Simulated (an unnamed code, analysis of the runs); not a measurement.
# Scatterers in a linear Ag chain, part 3 of 3

Aim: how strongly do single defects scatter electrons in this chain?

unnamed code; DFT PBE, plane waves, PAW; relaxation of a chain's period (the session's first sound run).

So far, conductance of the junction (G₀): step 5 (transmission between the leads, 13 atoms, spin none, defect Li placed at the …) 0.996; step 8 (transmission, 14 atoms, spin none, defect OH placed at the side, bridge site) 0.0847.

**10. Relaxation of the scattering region, 13 atoms, spin collinear, defect O set into the chain**

This step: DFT PBE, plane waves, PAW; relaxation of a junction in a chain, ends held (unnamed code).

System of this step: linear Ag chain, O set into the chain. The cell holds 13 atoms: 12 Ag and 1 O. Its edges and angles: a = 7.500 Å, b = 7.500 Å, c = 33.149 Å, α = 90.0°, β = 90.0°, γ = 90.0°. Regions: held atoms, 7 atoms (7 Ag); free atoms, 6 atoms (5 Ag and 1 O). Vacuum lies along a and b. The structure's axis is c.

input.yaml reads:

```yaml
crystal:
  lattice:
    - [7.5, 0.0, 0.0]
    - [0.0, 7.5, 0.0]
    - [0.0, 0.0, 33.1492227238]
  atoms:
    - { symbol: Ag, position: [0.5, 0.5, 0.0] }
    - { symbol: Ag, position: [0.5, 0.5, 0.080035116] }
    - { symbol: Ag, position: [0.5, 0.5, 0.160070232] }
    - { symbol: Ag, position: [0.5, 0.5, 0.240105349] }
    - { symbol: Ag, position: [0.5, 0.5, 0.320140465] }
    - { symbol: Ag, position: [0.5, 0.5, 0.400175581] }
    - { symbol: Ag, position: [0.5, 0.5, 0.480210697] }
    - { symbol: Ag, position: [0.5, 0.5, 0.599824419] }
    - { symbol: Ag, position: [0.5, 0.5, 0.679859535] }
    - { symbol: Ag, position: [0.5, 0.5, 0.759894651] }
    - { symbol: Ag, position: [0.5, 0.5, 0.839929768] }
    - { symbol: Ag, position: [0.5, 0.5, 0.919964884] }
    - { symbol: O, position: [0.5, 0.5, 0.540679687], spin: 0.3 }
magnetization:
  spin_polarized: true
kpoints:
  mp_grid: { grid: [1, 1, 2] }
scf:
  occupations: { method: fermi_dirac, width: 0.05 }
hamiltonian:
  xc: pbe
relax:
  constraints: [{ sites: [0, 1, 2, 3, 9, 10, 11] }]
  f_tol: 0.03
  max_steps: 40
```

Started as:

```console
dft run input.yaml --threads 4 --pin off --max-ram 8192MiB --backend cpu --events-out ev --progress --plain --runs-dir out
```

Run time: 82 s. Hardware: 4 threads of Intel Xeon Platinum 8259CL at 2.50GHz (Skylake/Cascade Lake), shared host; peak memory 3.9 GiB.

Relaxation path:

```
step  energy less that of the first step (eV)  largest force component (eV/Å)
   1                                   0.0000                          0.5594
   2                                  -0.0100                          0.2682
   3                                  -0.0129                          0.0022
   4                                  -0.0129                          0.0024
```

Forces are held to the 8 operations that the run works with; a distortion that breaks them can't arise in this run.

The atoms that moved most (Å):

```
atom     dx     dy      dz  length
 Ag7  0.000  0.000  -0.026   0.026
 O13  0.000  0.000  -0.024   0.024
 Ag8  0.000  0.000   0.022   0.022
 Ag6  0.000  0.000  -0.018   0.018
 Ag9  0.000  0.000   0.014   0.014
 Ag5  0.000  0.000  -0.005   0.005
```

This step gave:

```yaml
energy_at_zero_smearing: -91634.8927 eV
total_moment: 0.8539 μB
absolute_moment: 0.9862 μB
```

Site moment by atom:

```
atom  site moment (μB)
 Ag1             0.001
 Ag2             0.001
 Ag3             0.000
 Ag4             0.002
 Ag5             0.000
 Ag6             0.011
 Ag7             0.077
 Ag8             0.077
 Ag9             0.011
Ag10             0.000
Ag11             0.002
Ag12             0.000
 O13             0.521
```

The largest force component on a free atom ends at 0.002 eV/Å, under the limit of 0.03. O ends nearest to Ag at 2.01 Å and Ag at 2.01 Å; its sphere holds +0.52 μB.

**11. Transmission between the leads, 13 atoms, spin collinear, defect O set into the chain**

This step: DFT PBE, plane waves, PAW; transmission of a junction in a chain (unnamed code).

The transmission is computed for this geometry, now with spin, unlike the transmission run before, since moments are present or seeded here.

input.yaml reads:

```yaml
crystal:
  lattice:
    - [7.5, 0.0, 0.0]
    - [0.0, 7.5, 0.0]
    - [0.0, 0.0, 33.1492227238]
  atoms:
    - { symbol: Ag, position: [0.5, 0.5, 0.0] }
    - { symbol: Ag, position: [0.5, 0.5, 0.080035116] }
    - { symbol: Ag, position: [0.5, 0.5, 0.160070232] }
    - { symbol: Ag, position: [0.5, 0.5, 0.240105349] }
    - { symbol: Ag, position: [0.5, 0.5, 0.3199891872] }
    - { symbol: Ag, position: [0.5, 0.5, 0.3996284178] }
    - { symbol: Ag, position: [0.5, 0.5, 0.4794187387], spin: 0.08 }
    - { symbol: Ag, position: [0.5, 0.5, 0.6004820716], spin: 0.08 }
    - { symbol: Ag, position: [0.5, 0.5, 0.6802698164] }
    - { symbol: Ag, position: [0.5, 0.5, 0.759894651] }
    - { symbol: Ag, position: [0.5, 0.5, 0.839929768] }
    - { symbol: Ag, position: [0.5, 0.5, 0.919964884] }
    - { symbol: O, position: [0.5, 0.5, 0.5399540355], spin: 0.52 }
magnetization:
  spin_polarized: true
kpoints:
  mp_grid: { grid: [1, 1, 4] }
scf:
  occupations: { method: fermi_dirac, width: 0.05 }
hamiltonian:
  xc: pbe
output:
  transmission:
    e_range: [-2, 2]
    de: 0.035
    kmesh: [1, 1]
    reduced_basis: true
    leads: [[11, 0]]
  dos: { projected: true, e_range: [-4, 3] }
  write_potential: true
  write_density: true
  volumetric_format: npy
```

Elapsed: 1.8 min, on 4 threads; peak memory 4.6 GiB; 6.7 min of CPU time.

This step gave:

| Property | Result |
| --- | --- |
| energy at zero smearing | -91634.8874 eV |
| total moment | 0.9057 μB |
| absolute moment | 1.042 μB |
| transmission at the energy nearest the Fermi level, spin up | 0.2005 |
| transmission at the energy nearest the Fermi level, spin down | 0.2714 |
| channels at the energy nearest the Fermi level, spin up | 1 |
| channels at the energy nearest the Fermi level, spin down | 1 |
| step of the lead's Hamiltonian | 21.6 meV |
| conductance of the junction | 0.2350 G₀ |

Transmission against energy, zero at the Fermi level:

```
energy (eV)  spin up  spin down
      -2.00     1.77       2.03
      -1.90    1.000      0.992
      -1.79    0.912      0.998
      -1.69        0          0
      -1.58        0          0
      -1.48        0          0
      -1.37        0          0
      -1.23        0          0
      -1.12        0          0
      -1.02   0.0148    0.00485
      -0.92    0.274     0.0353
      -0.84    0.993      0.136
      -0.81    0.707      0.281
      -0.70    0.242      0.955
      -0.60    0.161      0.415
      -0.49    0.153      0.273
      -0.39    0.172      0.243
      -0.28    0.196      0.247
      -0.18    0.209      0.260
      -0.07    0.208      0.269
      -0.01    0.201      0.271
       0.07    0.191      0.269
       0.17    0.178      0.261
       0.28    0.168      0.250
       0.38    0.162      0.238
       0.48    0.159      0.227
       0.59    0.159      0.219
       0.69    0.160      0.213
       0.80    0.163      0.210
       0.91    0.165      0.208
       1.01    0.168      0.207
       1.11    0.170      0.208
       1.22    0.172      0.209
       1.36    0.173      0.210
       1.47    0.174      0.211
       1.57    0.174      0.212
       1.68    0.174      0.212
       1.78    0.175      0.212
       1.89    0.175      0.211
       1.99    0.176      0.210
```

Open channels of the lead against energy, zero at the Fermi level:

```
energy (eV)  spin up  spin down
     -2.000        3          3
     -1.895        1          1
     -1.790        1          1
     -1.685        0          0
     -1.615        0          0
     -1.510        0          0
     -1.405        0          0
     -1.300        0          0
     -1.195        0          0
     -1.090        1          1
     -0.985        1          1
     -0.915        1          1
     -0.810        1          1
     -0.705        1          1
     -0.600        1          1
     -0.495        1          1
     -0.390        1          1
     -0.285        1          1
     -0.215        1          1
     -0.110        1          1
     -0.005        1          1
      0.100        1          1
      0.205        1          1
      0.310        1          1
      0.415        1          1
      0.485        1          1
      0.590        1          1
      0.695        1          1
      0.800        1          1
      0.905        1          1
      1.010        1          1
      1.115        1          1
      1.185        1          1
      1.290        1          1
      1.395        1          1
      1.500        1          1
      1.605        1          1
      1.710        1          1
      1.815        1          1
      1.885        1          1
```

Projected DOS an atom over height of the atomic layer and energy from the Fermi level. Layers: Ag Ag Ag Ag Ag Ag Ag O Ag Ag Ag Ag Ag (hydrogen named only where alone); broadened by a Gaussian of 0.15 eV, since few k-points sample the long cell.

Values in states/eV, 22 rows by 13 columns, each cell a mean:
```
 0.2  0.2  0.0  0.2  0.2  0.0  0.1  0.1  0.1  0.0  0.2  0.2  0.0
 0.5  0.5  0.0  0.5  0.5  0.0  0.4  0.1  0.4  0.0  0.5  0.5  0.0
 0.3  0.3  0.1  0.2  0.3  0.0  0.2  0.1  0.2  0.0  0.3  0.2  0.1
 0.2  0.2  0.5  0.0  0.5  0.2  0.3  0.1  0.3  0.2  0.5  0.0  0.5
 0.3  0.3  0.5  0.1  0.6  0.2  0.3  0.3  0.3  0.2  0.6  0.1  0.5
 0.4  0.4  0.3  0.4  0.3  0.5  0.6  2.6  0.6  0.5  0.3  0.4  0.3
 0.5  0.5  0.3  0.6  0.2  0.8  0.7  3.2  0.7  0.8  0.2  0.6  0.3
 0.5  0.5  0.5  0.7  0.2  1.1  0.5  0.9  0.5  1.1  0.2  0.7  0.5
 0.7  0.7  0.9  0.5  0.7  1.2  1.6  2.8  1.6  1.2  0.7  0.5  0.9
 1.2  1.2  1.0  1.2  1.4  1.2  2.1  3.4  2.1  1.2  1.4  1.2  1.0
 1.0  1.0  1.0  1.1  0.9  0.5  0.5  0.5  0.5  0.5  0.9  1.1  1.0
 0.2  0.2  0.2  0.2  0.1  0.1  0.0  0.0  0.0  0.1  0.1  0.2  0.2
 0.7  0.7  0.7  0.7  0.6  0.5  0.4  0.0  0.4  0.5  0.6  0.6  0.7
 2.4  2.4  2.5  2.7  2.4  2.2  1.3  0.1  1.3  2.2  2.3  2.6  2.5
 3.3  3.3  3.0  3.5  3.3  4.9  2.2  0.3  2.2  4.9  3.3  3.5  3.1
 5.6  5.6  4.9  6.7  3.5 10.2  6.1  0.4  6.1 10.2  3.5  6.7  4.9
 9.7  9.7  9.2 10.0  7.6  8.0 10.1  0.4 10.1  8.0  7.6 10.0  9.2
 6.4  6.3  7.2  5.2  8.9  3.3  4.8  0.4  4.8  3.3  8.9  5.2  7.1
 2.7  2.7  3.1  2.4  3.4  2.3  2.7  0.6  2.7  2.3  3.5  2.4  3.1
 3.1  3.1  3.0  2.9  3.3  2.8  2.6  0.9  2.6  2.8  3.3  2.9  3.0
 2.7  2.7  2.9  2.7  3.0  2.4  2.5  1.3  2.5  2.4  3.0  2.7  2.9
 0.9  0.9  1.5  0.8  1.1  1.3  1.4  0.9  1.4  1.3  1.1  0.8  1.5
```
Columns: height of the atomic layer (Å) from 0 to 30.5 (not evenly spaced); rows upwards: energy from the Fermi level (eV) from -3.98 to 1.47.

Site moment by atom:

```
atom  site moment (μB)
 Ag1             0.002
 Ag2             0.002
 Ag3             0.001
 Ag4             0.003
 Ag5             0.000
 Ag6             0.013
 Ag7             0.077
 Ag8             0.077
 Ag9             0.013
Ag10             0.000
Ag11             0.003
Ag12             0.001
 O13             0.521
```

The conductance is 0.235 G₀, with 1 spin-up and 1 spin-down channels open in the lead. The lead's Hamiltonian steps by 21.6 meV, which the program lets pass, though it counts in the error estimate.

**12. Landauer integrals, 13 atoms (run 2)**

This step: Landauer integrals over the computed T(E), interpolated linearly between its energies (analysis of the runs above).

Numbers from this step:

```
conductance at 300 K, interpolated from T(E) : 0.2349 G₀
thermopower at 300 K                         : 1.804 μV/K
Lorenz number over L0                        : 0.9909
spin polarisation of the transmission        : -15.16 %
```

T(E) held rigid; rough near sharp steps of T(E). Table of conductance at 300 K by shift of the leads' level:

```
shift of the leads' level (eV)  conductance at 300 K (G₀)
                         -1.65                     0.0262
                         -1.10                    0.00301
                         -1.00                     0.0359
                         -0.90                      0.273
                         -0.80                      0.515
                         -0.70                      0.523
                         -0.60                      0.312
                         -0.50                      0.222
                         -0.40                      0.209
                         -0.30                      0.219
                         -0.20                      0.232
                         -0.10                      0.237
                          0.00                      0.235
                          0.10                      0.227
                          0.20                      0.216
                          0.25                      0.211
                          0.35                      0.202
                          0.45                      0.195
                          0.55                      0.190
                          0.65                      0.188
                          0.75                      0.186
                          0.85                      0.186
                          0.95                      0.187
                          1.05                      0.188
                          1.15                      0.189
                          1.25                      0.190
                          1.35                      0.191
                          1.45                      0.192
                          1.55                      0.193
                          1.65                      0.193
```

T(E) held rigid; rough near sharp steps of T(E). The thermopower at 300 K by shift of the leads' level:

```
shift of the leads' level (eV)  thermopower at 300 K (μV/K)
                         -1.65                          380
                         -1.10                         -264
                         -1.05                         -227
                         -0.95                         -152
                         -0.90                        -92.5
                         -0.80                        -14.3
                         -0.75                        -2.85
                         -0.65                         38.0
                         -0.60                         37.6
                         -0.50                         13.5
                         -0.45                         4.61
                         -0.35                        -3.45
                         -0.30                        -4.35
                         -0.20                        -3.09
                         -0.10                       -0.450
                         -0.05                        0.781
                          0.05                         2.58
                          0.10                         3.11
                          0.20                         3.50
                          0.25                         3.43
                          0.35                         2.95
                          0.40                         2.60
                          0.50                         1.83
                          0.55                         1.44
                          0.65                        0.757
                          0.75                        0.224
                          0.80                       0.0208
                          0.90                       -0.264
                          0.95                       -0.353
                          1.05                       -0.446
                          1.10                       -0.458
                          1.20                       -0.439
                          1.25                       -0.413
                          1.35                       -0.344
                          1.40                       -0.306
                          1.50                       -0.226
                          1.55                       -0.186
                          1.65                       -0.110
```

The two levels move by half the bias each and T(E) is held rigid. Table of current from the zero-bias T(E) by bias:

```
bias (V)  current from the zero-bias T(E) (μA)
   0.000                                     0
   0.100                                  1.82
   0.200                                  3.63
   0.300                                  5.41
   0.400                                  7.17
   0.500                                  8.88
   0.600                                  10.6
   0.700                                  12.2
   0.800                                  13.8
   0.900                                  15.3
   1.000                                  16.9
   1.100                                  18.6
   1.200                                  20.4
   1.300                                  22.5
   1.400                                  25.1
   1.500                                  27.9
   1.600                                  30.7
   1.700                                  33.3
   1.800                                  35.4
   1.900                                  36.9
   2.000                                  37.9
```

The thermopower is 1.80 μV/K. The Lorenz ratio is 0.99, where the Wiedemann-Franz law gives 1. Moving the level by up to 0.1 eV either way gives -0.45 to 3.1 μV/K.

**13. A varied input**

This step: DFT PBE, plane waves, PAW; transmission of a junction in a chain; changed: basis.ecutwfc = "20 eV", scf.max_iter = 80 (unnamed code).

System of this step: linear Ag chain, Li placed at the side, bridge site. The cell holds 13 atoms: 12 Ag and 1 Li. Its edges and angles: a = 7.500 Å, b = 7.500 Å, c = 31.837 Å, α = 90.0°, β = 90.0°, γ = 90.0°. Regions: held atoms, 7 atoms (7 Ag); free atoms, 6 atoms (5 Ag and 1 Li). Vacuum lies along a and b. The structure's axis is c.

The input of the transmission run (Li placed at the side, bridge site) is made doubtful on purpose. The ELF is not written this time.

input.yaml, the sections that differ from step 11:

```yaml
crystal:
  lattice:
    - [7.5, 0.0, 0.0]
    - [0.0, 7.5, 0.0]
    - [0.0, 0.0, 31.8372227238]
  atoms:
    - { symbol: Ag, position: [0.5, 0.5, 0.0] }
    - { symbol: Ag, position: [0.5, 0.5, 0.083333333] }
    - { symbol: Ag, position: [0.5, 0.5, 0.166666667] }
    - { symbol: Ag, position: [0.5, 0.5, 0.25] }
    - { symbol: Ag, position: [0.5, 0.4283858466, 0.3337302606] }
    - { symbol: Ag, position: [0.5, 0.5194853022, 0.4161149357] }
    - { symbol: Ag, position: [0.5, 0.4240197816, 0.4980792597] }
    - { symbol: Ag, position: [0.5, 0.422593227, 0.5850758286] }
    - { symbol: Ag, position: [0.5, 0.544437299, 0.6649379299] }
    - { symbol: Ag, position: [0.5, 0.5, 0.75] }
    - { symbol: Ag, position: [0.5, 0.5, 0.833333333] }
    - { symbol: Ag, position: [0.5, 0.5, 0.916666667] }
    - { symbol: Li, position: [0.5, 0.7097032759, 0.5426874062] }
scf:
  occupations: { method: fermi_dirac, width: 0.05 }
  max_iter: 80
basis:
  ecutwfc: "20 eV"
# kpoints, hamiltonian, output: as in step 11
# magnetization: removed
```

The job ended after 8.2 s (4 threads; peak memory 0.4 GiB).

Residual by cycle:

cycle, log10 residual and a bar from the least value:
```
        1        4.4 ##############################
        2        3.1 ###########################
        4        1.7 #######################
        5        1.0 #####################
        6        0.3 ####################
        8       -1.4 ###############
        9       -2.1 #############
       11       -3.5 ##########
       12       -4.4 ########
       13       -5.1 ######
       15       -6.5 ##
       16       -7.4
```

The run finished. A setting was moved off its sound value on purpose, so it serves as a test and not as the result.

The fault put into the input: a cutoff far too low (basis.ecutwfc = "20 eV").

**14. What came out**

```
conductance of the perfect wire                 : 1.000 G₀
conductance, Li placed at the side, bridge site : 0.996 G₀
thermopower, Li placed at the side, bridge site : -0.0505 μV/K
conductance, OH placed at the side, bridge site : 0.0847 G₀
thermopower, OH placed at the side, bridge site : -2.88 μV/K
conductance, O set into the chain               : 0.235 G₀
thermopower, O set into the chain               : 1.80 μV/K
```

The lowest conductance comes with OH placed at the side, bridge site (0.0847 G₀) and the highest with Li placed at the side, bridge site (0.996 G₀). With Li placed at the side, bridge site, 100 % of the conductance of that run's own lead (1.000 G₀) is left, so it scatters little at the Fermi level. With OH placed at the side, bridge site, 8 % of the conductance of that run's own lead (1.000 G₀) is left, so it blocks most of the current. With O set into the chain, 24 % of the conductance of that run's own lead (1.000 G₀) is left, so it blocks most of the current. Transport is coherent and elastic here: the atoms are frozen, so scattering by vibrations plays no part. With OH placed at the side, bridge site several atoms of the wire itself moved far in the relaxation, so the changed stretch between the held leads may scatter as well as the defect. Adsorbates are named by the site where they were placed; the distances after each relaxation show where they ended. No search over magnetic orders was made; another may lie lower. In 2 runs the program finds the step of the lead's Hamiltonian too large, so longer leads may change the transmission. A cell with an odd number of electrons ran without spin; a level of the scatterer near the Fermi level could split if spin were allowed. The program marked the mesh across the current as unconverged: one point across may be too few, as where atoms come near their images or a face has no vacuum. The lead's cell of one atom keeps the chain straight and evenly spaced; a zigzag or dimerised form may lie lower.

[Logs are printed without paths, hosts, clocks, repeated set-up lines and the standing remarks that a program may print on its own settings, such as how far it seeks lower states.]

[Hosts, paths, dates, database ids (printed as entryN), source tags and the programs' standing remarks are cut or masked in the printed files.]
